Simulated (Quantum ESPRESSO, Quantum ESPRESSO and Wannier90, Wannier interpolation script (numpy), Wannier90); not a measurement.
**1T CrI2 monolayer: intrinsic Hall effects**

How large a transverse current does the Berry curvature of 1T CrI2 monolayer drive, and how does it follow the filling?

Program: Quantum ESPRESSO and Wannier90. Level of theory: PBE with U = 3.5 eV on Cr, plane waves, spinors with spin–orbit coupling; Wannier interpolation. Results are calculated unless marked as measured.

### 1. The structure

The cell holds 3 atoms: 1 Cr and 2 I. Cell: a = 3.814 Å, b = 3.814 Å, c = 16.210 Å, α = 90.0°, β = 90.0°, γ = 120.0°. own sheet built from covalent radii, 13 A of vacuum; start for a relaxation. Vacuum lies along c.

 

### 2. Coarse relaxation

The built sheet is only a guess, so atoms and in-plane cell are relaxed first, cheaply: no spin–orbit coupling and a coarse mesh. The height of the cell is held.

Input file relax.in:

```
&control
  calculation = 'vc-relax', prefix = 'w', outdir = './tmp', pseudo_dir = './pseudo', forc_conv_thr = 2e-03, etot_conv_thr = 1e-5, nstep = 45
/
&system
  ibrav = 0, nat = 3, ntyp = 2
  ecutwfc = 85
  occupations = 'smearing', smearing = 'fd', degauss = 0.003675
  nspin = 2
  starting_magnetization(1) = 0.321
/
&electrons
  conv_thr = 1e-09, mixing_beta = 0.4, electron_maxstep = 100
/
&ions
/
&cell
  cell_dofree = '2Dxy', press_conv_thr = 2.0
/
CELL_PARAMETERS angstrom
 3.8141600000 0.0000000000 0.0000000000
 -1.9070800000 3.3031590000 0.0000000000
 0.0000000000 0.0000000000 16.2100000000
ATOMIC_SPECIES
 Cr 1.0 Cr.upf
 I 1.0 I.upf
ATOMIC_POSITIONS crystal
 Cr 0.0000000000 0.0000000000 0.5000000000
 I 0.3333333300 0.6666666700 0.5989564000
 I 0.6666666700 0.3333333300 0.4010436000
K_POINTS automatic
 5 5 1 0 0 0
HUBBARD ortho-atomic
 U Cr-3d 3.5
```

Run with:

```sh
OMP_NUM_THREADS=1 mpirun -n 4 pw.x -nk 4 -in relax.in > relax.out
```

The program printed:

```text
[excerpt: banner, timings and solver notes left out]
Program PWSCF v.7.5 starts
     bravais-lattice index     =            0
     lattice parameter (alat)  =       7.2077  a.u.
     unit-cell volume          =    1378.1865 (a.u.)^3
     number of atoms/cell      =            3
     number of atomic types    =            2
     number of electrons       =        28.00
     number of Kohn-Sham states=           18
[...]
Called by h_psi:
                                        0.00s GPU  (    1795 calls)
     General routines
     Parallel routines
     Hubbard U routines
=------------------------------------------------------------------------------=
   JOB DONE.
=------------------------------------------------------------------------------=
=------------------------------------------------------------------------------=
   JOB DONE.
=------------------------------------------------------------------------------=
[key lines of the parts left out:]
!    total energy              =    -229.74105798 Ry
total magnetization       =     4.00 Bohr mag/cell
the Fermi energy is    -0.5347 ev
convergence has been achieved in  16 iterations
```

Run time: 6.3 min. Hardware: 4 MPI ranks of Arm Neoverse V1, shared host; 25 min of CPU time.

Over 13 geometries the lattice constant goes from 3.814 to 4.098 Å and the thickness between the outer atoms from 3.21 to 3.36 Å; the total force ends at 0.0025 eV/Å.

### 3. Relaxation

A finer mesh and a tighter force limit finish the relaxation; a new start also renews the basis for the changed cell.

Input file relax.in:

```
&control
  calculation = 'vc-relax', prefix = 'w', outdir = './tmp', pseudo_dir = './pseudo', forc_conv_thr = 4e-04, etot_conv_thr = 1e-5, nstep = 45
/
&system
  ibrav = 0, nat = 3, ntyp = 2
  ecutwfc = 85
  occupations = 'smearing', smearing = 'fd', degauss = 0.003675
  nspin = 2
  starting_magnetization(1) = 0.321
/
&electrons
  conv_thr = 1e-09, mixing_beta = 0.4, electron_maxstep = 100
/
&ions
/
&cell
  cell_dofree = '2Dxy', press_conv_thr = 0.5
/
CELL_PARAMETERS angstrom
 4.0980182525 0.0000000000 0.0000000000
 -2.0490091263 3.5489879118 0.0000000000
 0.0000000000 0.0000000000 16.2100000000
ATOMIC_SPECIES
 Cr 1.0 Cr.upf
 I 1.0 I.upf
ATOMIC_POSITIONS crystal
 Cr 0.0000000000 -0.0000000000 0.5000000000
 I 0.3333333333 0.6666666667 0.6035436890
 I 0.6666666667 0.3333333333 0.3964563110
K_POINTS automatic
 6 6 1 0 0 0
HUBBARD ortho-atomic
 U Cr-3d 3.5
```

The program printed:

```text
[excerpt: banner, timings and solver notes left out]
[banner, memory and clock lines left out]
     bravais-lattice index     =            0
     lattice parameter (alat)  =       7.7441  a.u.
     unit-cell volume          =    1590.9555 (a.u.)^3
     number of atoms/cell      =            3
     number of atomic types    =            2
     number of electrons       =        28.00
[...]
total   stress  (Ry/bohr**3)                   (kbar)     P=       -0.02
   0.00000137   0.00000000   0.00000000            0.20        0.00        0.00
   0.00000000   0.00000137   0.00000000            0.00        0.20        0.00
   0.00000000   0.00000000  -0.00000307            0.00        0.00       -0.45
     XML data file, charge density, pseudopotentials, collected wavefunctions
                                        0.00s GPU  (    2006 calls)
     Hubbard U routines
     Hubbard U routines
[key lines of the parts left out:]
!    total energy              =    -229.74101447 Ry
total magnetization       =     4.00 Bohr mag/cell
the Fermi energy is    -0.7722 ev
convergence has been achieved in  16 iterations
```

Wall time 7.5 min (4 MPI ranks); 30 min of CPU time.

Over 13 geometries the lattice constant goes from 4.098 to 4.153 Å and the thickness between the outer atoms from 3.36 to 3.31 Å; the total force ends at 4.0e-4 eV/Å.

### 4. The state with spin–orbit coupling

Without spin–orbit coupling the anomalous Hall conductivity of a collinear magnet vanishes, so the run uses two-component states. It also sets the energy scale for the windows of the Wannier step. With the coupling on, the direction of the moments lowers the symmetry and decides which components may be finite.

Starting order: parallel moments, majority spin along (0.00, 0.00, 1.00).

Input file scf.in:

```
&control
  calculation = 'scf', prefix = 'w', outdir = './tmp', pseudo_dir = './pseudo'
/
&system
  ibrav = 0, nat = 3, ntyp = 2
  ecutwfc = 80
  occupations = 'smearing', smearing = 'fd', degauss = 0.003675
  nbnd = 39
  noncolin = .true., lspinorb = .true.
  starting_magnetization(1) = 0.321, angle1(1) = 0.0000, angle2(1) = 0.0000
/
&electrons
  conv_thr = 1e-09, mixing_beta = 0.4, mixing_mode = 'plain', electron_maxstep = 100
/
CELL_PARAMETERS angstrom
 4.15314350 0.00000000 0.00000000
 -2.07657175 3.59672777 0.00000000
 0.00000000 0.00000000 16.21000000
ATOMIC_SPECIES
 Cr 1.0 Cr.upf
 I 1.0 I.upf
ATOMIC_POSITIONS crystal
 Cr -0.00000000 -0.00000000 0.50000000
 I 0.33333333 0.66666667 0.60216888
 I 0.66666667 0.33333333 0.39783113
K_POINTS automatic
 6 6 1 0 0 0
HUBBARD ortho-atomic
 U Cr-3d 3.5
```

Run with:

```sh
OMP_NUM_THREADS=1 mpirun -n 4 pw.x -nk 4 -in scf.in > scf.out
```

The program printed:

```text
[excerpt: banner, timings and solver notes left out]
[banner, memory and clock lines left out]
     bravais-lattice index     =            0
     lattice parameter (alat)  =       7.8483  a.u.
     unit-cell volume          =    1634.0454 (a.u.)^3
     number of atoms/cell      =            3
     number of atomic types    =            2
     number of electrons       =        28.00
     number of Kohn-Sham states=           39
     kinetic-energy cutoff     =      80.0000  Ry
     charge density cutoff     =     320.0000  Ry
     scf convergence threshold =      1.0E-09
     mixing beta               =       0.4000
     number of iterations used =            8  plain     mixing
     Exchange-correlation= PBE
                           (   1   4   3   4   0   0   0)
     Noncollinear calculation with spin-orbit
     Hubbard projectors: ortho-atomic
     Hubbard parameters of DFT+U (Dudarev formulation) in eV:
     U(Cr-3d) =  3.5000
     Internal variables: lda_plus_u =T, lda_plus_u_kind = 0
     Internal variables: orbital_resolved =F, hub_pot_fix =F, apply_U = F
     celldm(1)=   7.848304  celldm(2)=   0.000000  celldm(3)=   0.000000
     celldm(4)=   0.000000  celldm(5)=   0.000000  celldm(6)=   0.000000
     crystal axes: (cart. coord. in units of alat)
               a(1) = (   1.000000   0.000000   0.000000 )
               a(2) = (  -0.500000   0.866025   0.000000 )
               a(3) = (   0.000000   0.000000   3.903068 )
     reciprocal axes: (cart. coord. in units 2 pi/alat)
               b(1) = (  1.000000  0.577350 -0.000000 )
               b(2) = (  0.000000  1.154701  0.000000 )
               b(3) = (  0.000000 -0.000000  0.256209 )
     PseudoPot. # 1 for Cr read from file:
     ./pseudo/Cr.upf
     Pseudo is Norm-conserving + core correction, Zval = 14.0
     Generated using ONCVPSP code by D. R. Hamann
     PseudoPot. # 2 for I  read from file:
     ./pseudo/I.upf
     Pseudo is Norm-conserving + core correction, Zval =  7.0
     Generated using ONCVPSP code by D. R. Hamann
     atomic species   valence    mass     pseudopotential
     Cr               14.00     1.00000     Cr( 1.00)
     I                 7.00     1.00000     I ( 1.00)
     12 Sym. Ops., with inversion, found
   Cartesian axes
     site n.     atom                  positions (alat units)
         1        Cr     tau(   1) = (   0.0000000   0.0000000   1.9515338  )
[... cut ...]
          k = 0.0000-0.5774 0.0000 ( 19764 PWs)   bands (ev):
   -73.3410 -69.2330 -45.1766 -44.8563 -44.4463 -40.8950 -40.5901 -40.2719
   -13.2501 -13.1579 -13.1348 -13.0978  -5.8857  -5.2609  -4.8808  -4.8117
    -4.5500  -4.0810  -3.5753  -3.4199  -3.4018  -3.3309  -3.1472  -2.8534
    -2.8375  -2.8295  -2.6441  -0.9894  -0.1766   2.2585   2.4181   3.0535
     3.5133   3.6574   3.9397   3.9599   4.0250   4.0564   4.8772
          k = 0.1667 0.2887 0.0000 ( 19731 PWs)   bands (ev):
   -73.3408 -69.2334 -45.1761 -44.8565 -44.4457 -40.8941 -40.5903 -40.2710
   -13.5333 -13.4784 -13.1789 -13.1562  -5.1088  -4.9717  -4.6868  -4.6181
    -4.2291  -4.0685  -3.8394  -3.5658  -3.4576  -2.9998  -2.8450  -2.7851
    -2.5094  -2.4956  -2.1247  -1.2482  -0.4343   3.1408   3.1647   3.2867
     3.4087   3.4892   3.7733   4.2866   4.3474   4.5209   4.5580
          k = 0.1667 0.4811 0.0000 ( 19757 PWs)   bands (ev):
   -73.3408 -69.2333 -45.1766 -44.8563 -44.4464 -40.8949 -40.5900 -40.2718
   -13.2598 -13.2067 -13.0904 -13.0885  -5.5882  -5.0570  -4.9844  -4.6986
    -4.4810  -4.2021  -3.9374  -3.5977  -3.4529  -3.3414  -3.2107  -3.0677
    -2.9619  -2.8016  -2.4959  -1.2535  -0.3374   2.8640   2.9893   3.2177
     3.4851   3.7558   3.8568   4.1144   4.4311   4.8582   4.9631
          k = 0.3333 0.5774 0.0000 ( 19767 PWs)   bands (ev):
   -73.3407 -69.2334 -45.1769 -44.8563 -44.4467 -40.8951 -40.5900 -40.2721
   -13.1252 -13.1106 -13.1095 -13.0557  -5.2646  -5.2537  -4.9832  -4.7521
    -4.6955  -4.1550  -4.1080  -3.8214  -3.7735  -3.5519  -3.3172  -3.2237
    -2.8576  -2.7873  -2.7281  -1.3528  -0.4323   3.0600   3.2657   3.4631
     3.4781   3.6237   3.6715   4.3287   4.8482   4.8743   5.4201
     the Fermi energy is    -0.5536 ev
!    total energy              =    -229.76117016 Ry
     estimated scf accuracy    <          9.6E-11 Ry
     smearing contrib. (-TS)   =      -0.00041230 Ry
     internal energy E=F+TS    =    -229.76075786 Ry
     The total energy is F=E-TS. E is the sum of the following terms:
     one-electron contribution =    -615.36168525 Ry
     hartree contribution      =     309.17719226 Ry
     xc contribution           =     -42.51039362 Ry
     ewald contribution        =     118.86582890 Ry
     Hubbard energy            =       0.06829985 Ry
     total magnetization       =     0.00     0.00     4.01 Bohr mag/cell
     absolute magnetization    =     4.58 Bohr mag/cell
     convergence has been achieved in  17 iterations
     XML data file, charge density, pseudopotentials, collected wavefunctions
                                        0.00s GPU  (     159 calls)
     Hubbard U routines
Note: The following floating-point exceptions are signalling: IEEE_UNDERFLOW_FLAG
Note: The following floating-point exceptions are signalling: IEEE_UNDERFLOW_FLAG
Note: The following floating-point exceptions are signalling: IEEE_UNDERFLOW_FLAG
Note: The following floating-point exceptions are signalling: IEEE_UNDERFLOW_FLAG
Note: The following floating-point exceptions are signalling: IEEE_UNDERFLOW_FLAG
Note: The following floating-point exceptions are signalling: IEEE_UNDERFLOW_FLAG
Note: The following floating-point exceptions are signalling: IEEE_UNDERFLOW_FLAG
```

The job ended after 2.1 min (4 MPI ranks).

This step gave:

```
Fermi energy           : -0.5536 eV
magnetization          : 0, 0, 4.01 μB
absolute magnetization : 4.58 μB
```

Spin moment in the sphere by atom:

```csv
atom,x (μB),y (μB),z (μB),size
Cr1,0.00,0.00,3.94,3.94
I2,0.00,0.00,-0.11,0.11
I3,0.00,0.00,-0.11,0.11
```

The run ends ferromagnetic, in the typed pattern.

### 5. States along a path

A path that lies mostly off the mesh serves as the test of the interpolation.

Input file bands.in:

```
&control
  calculation = 'bands', prefix = 'w', outdir = './tmp', pseudo_dir = './pseudo', verbosity = 'low'
/
&system
  ibrav = 0, nat = 3, ntyp = 2
  ecutwfc = 80
  occupations = 'smearing', smearing = 'fd', degauss = 0.003675
  nbnd = 39
  noncolin = .true., lspinorb = .true.
  starting_magnetization(1) = 0.321, angle1(1) = 0.0000, angle2(1) = 0.0000
/
&electrons
  conv_thr = 1e-09, mixing_beta = 0.4, mixing_mode = 'plain', electron_maxstep = 100, diago_full_acc = .true.
/
CELL_PARAMETERS angstrom
 4.15314350 0.00000000 0.00000000
 -2.07657175 3.59672777 0.00000000
 0.00000000 0.00000000 16.21000000
ATOMIC_SPECIES
 Cr 1.0 Cr.upf
 I 1.0 I.upf
ATOMIC_POSITIONS crystal
 Cr -0.00000000 -0.00000000 0.50000000
 I 0.33333333 0.66666667 0.60216888
 I 0.66666667 0.33333333 0.39783113
K_POINTS crystal_b
4
 0.00000000 0.00000000 0.00000000 10
 0.50000000 0.00000000 0.00000000 10
 0.33333333 0.33333333 0.00000000 10
 0.00000000 0.00000000 0.00000000 10
HUBBARD ortho-atomic
 U Cr-3d 3.5
```

Run with:

```sh
OMP_NUM_THREADS=1 mpirun -n 4 pw.x -nk 4 -in bands.in > bands.out
```

The program printed:

```text
[excerpt: banner, timings and solver notes left out]
[banner, memory and clock lines left out]
     bravais-lattice index     =            0
     lattice parameter (alat)  =       7.8483  a.u.
     unit-cell volume          =    1634.0454 (a.u.)^3
     number of atoms/cell      =            3
     number of atomic types    =            2
     number of electrons       =        28.00
     number of Kohn-Sham states=           39
     kinetic-energy cutoff     =      80.0000  Ry
     charge density cutoff     =     320.0000  Ry
     Exchange-correlation= PBE
[...]
3.1761   3.2051   3.3117   3.4715   3.6068   3.8667   4.1481
          k = 0.0000 0.0000 0.0000 ( 19767 PWs)   bands (ev):
   -73.3409 -69.2333 -45.1750 -44.8567 -44.4446 -40.8927 -40.5907 -40.2694
   -13.8821 -13.8466 -13.3797 -13.2854  -5.5320  -4.8365  -4.5926  -4.1489
    -3.7787  -3.3069  -3.2536  -3.0463  -3.0328  -2.7952  -2.2568  -1.9945
    -1.9769  -1.6214  -1.5587  -0.4043  -0.2964   2.3953   2.8053   3.1118
     3.1404   3.1501   3.1876   3.5799   3.5953   3.6605   4.1177
     XML data file, pseudopotentials, collected wavefunctions
                                        0.00s GPU  (     709 calls)
     Hubbard U routines
     Hubbard U routines
```

It took 4.7 min on 4 MPI ranks; 19 min of CPU time.

### 6. States on the Wannier mesh

This interface needs every point of a uniform mesh, without symmetry, and many empty states for the outer window.

Input file nscf.in:

```
&control
  calculation = 'nscf', prefix = 'w', outdir = './tmp', pseudo_dir = './pseudo', verbosity = 'low'
/
&system
  ibrav = 0, nat = 3, ntyp = 2
  ecutwfc = 80
  occupations = 'smearing', smearing = 'fd', degauss = 0.003675
  nbnd = 102
  noncolin = .true., lspinorb = .true.
  starting_magnetization(1) = 0.321, angle1(1) = 0.0000, angle2(1) = 0.0000
  nosym = .true., noinv = .true.
/
&electrons
  conv_thr = 1e-09, mixing_beta = 0.4, mixing_mode = 'plain', electron_maxstep = 100, diago_full_acc = .true.
/
CELL_PARAMETERS angstrom
 4.15314350 0.00000000 0.00000000
 -2.07657175 3.59672777 0.00000000
 0.00000000 0.00000000 16.21000000
ATOMIC_SPECIES
 Cr 1.0 Cr.upf
 I 1.0 I.upf
ATOMIC_POSITIONS crystal
 Cr -0.00000000 -0.00000000 0.50000000
 I 0.33333333 0.66666667 0.60216888
 I 0.66666667 0.33333333 0.39783113
K_POINTS crystal
16
 0.0000000000 0.0000000000 0.0000000000 0.06250000
 0.0000000000 0.2500000000 0.0000000000 0.06250000
 0.0000000000 0.5000000000 0.0000000000 0.06250000
 ... (the rest of the uniform mesh)
HUBBARD ortho-atomic
 U Cr-3d 3.5
```

Run with:

```sh
OMP_NUM_THREADS=1 mpirun -n 4 pw.x -nk 4 -in nscf.in > nscf.out
```

The program printed:

```text
[excerpt: banner, timings and solver notes left out]
[banner, memory and clock lines left out]
     bravais-lattice index     =            0
     lattice parameter (alat)  =       7.8483  a.u.
     unit-cell volume          =    1634.0454 (a.u.)^3
     number of atoms/cell      =            3
     number of atomic types    =            2
     number of electrons       =        28.00
     number of Kohn-Sham states=          102
     kinetic-energy cutoff     =      80.0000  Ry
     charge density cutoff     =     320.0000  Ry
[...]
10.1233  10.2045  10.5450  10.5765  10.5884  10.7164  10.7767  10.9599
    12.0840  12.1872  12.3998  12.5008  12.5331  12.5769  12.8953  12.9006
    13.2208  13.3452  13.4472  13.4938  13.6449  13.8916  13.9064  14.0748
    14.1983  14.2194  14.3106  14.3966  15.0487  15.0568  15.1289  15.3599
    15.8453  16.0143  16.1848  16.2712  17.4463  17.5333
     the Fermi energy is    -0.4895 ev
     (compare with:    -0.5536 eV, computed in scf)
     XML data file, pseudopotentials, collected wavefunctions
                                        0.00s GPU  (     329 calls)
     Hubbard U routines
     Hubbard U routines
```

Elapsed: 8.7 min, on 4 MPI ranks; 35 min of CPU time.

### 7. The interface to Wannier90

Overlaps between neighbouring points give spreads and the position operator; the spin matrices serve the spin current.

Input file pw2wan.in:

```
&inputpp
  outdir = './tmp', prefix = 'w', seedname = 'w'
  write_mmn = .true., write_amn = .true., write_spn = .true., spn_formatted = .true.
/
```

Run with:

```sh
OMP_NUM_THREADS=1 mpirun -n 4 pw2wannier90.x -in pw2wan.in > pw2wannier90.out
```

The program printed:

```text
[excerpt: banner, timings and solver notes left out]
[banner, memory and clock lines left out]
     Reading nscf_save data
     ./tmp/w.save/
     IMPORTANT: XC functional enforced from input :
     Exchange-correlation= PBE
                           (   1   4   3   4   0   0   0)
     Any further DFT definition will be discarded
     Please, verify this is what you really want
     Reading collected, re-writing distributed wavefunctions
      Spin CASE ( non-collinear )
  Wannier mode is: standalone
  -----------------
  *** Reading nnkp
  -----------------
[...]
0.000000    0.000000    1.951534  2  1  1    1.000000
[... cut ...]
  *** Compute  A projections
  Number of local k points =       16
  AMN calculated
  ---------------
  *** Compute  M
  ---------------
  Number of local k points =       16
  MMN calculated
  ------------------
  *** Compute  Spin
  ------------------
  Number of local k points =       16
  SPIN calculated
  *** Orbital terms are not computed
  *** SHC terms are not computed
  ----------------
  *** Write bands
  ----------------
  *** Plot info is not printed
  *** Parity info is not printed
  ------------
  *** Stop pp
  ------------
     Internal routines:
     Internal routines:
```

The job ended after 57 s (4 MPI ranks; 3.8 min of CPU time).

(Part 1 of 3 ends here.)

[Logs and program files are shortened in this print: banners, set-up blocks, solver, clock and traceback lines can be left out without a mark of their own.]

[Logs are printed without paths, hosts, clocks, repeated set-up lines and the standing remarks that a program may print on its own settings, such as how far it seeks lower states.]

[Hosts, paths, dates, database ids (printed as entryN), source tags and the programs' standing remarks are cut or masked in the printed files.]

[Where a cell is said to come from a database of computed structures, the database is the Materials Project.]

[Lattice constants of own cells that a recipe calls measured were typed without a cited source.]
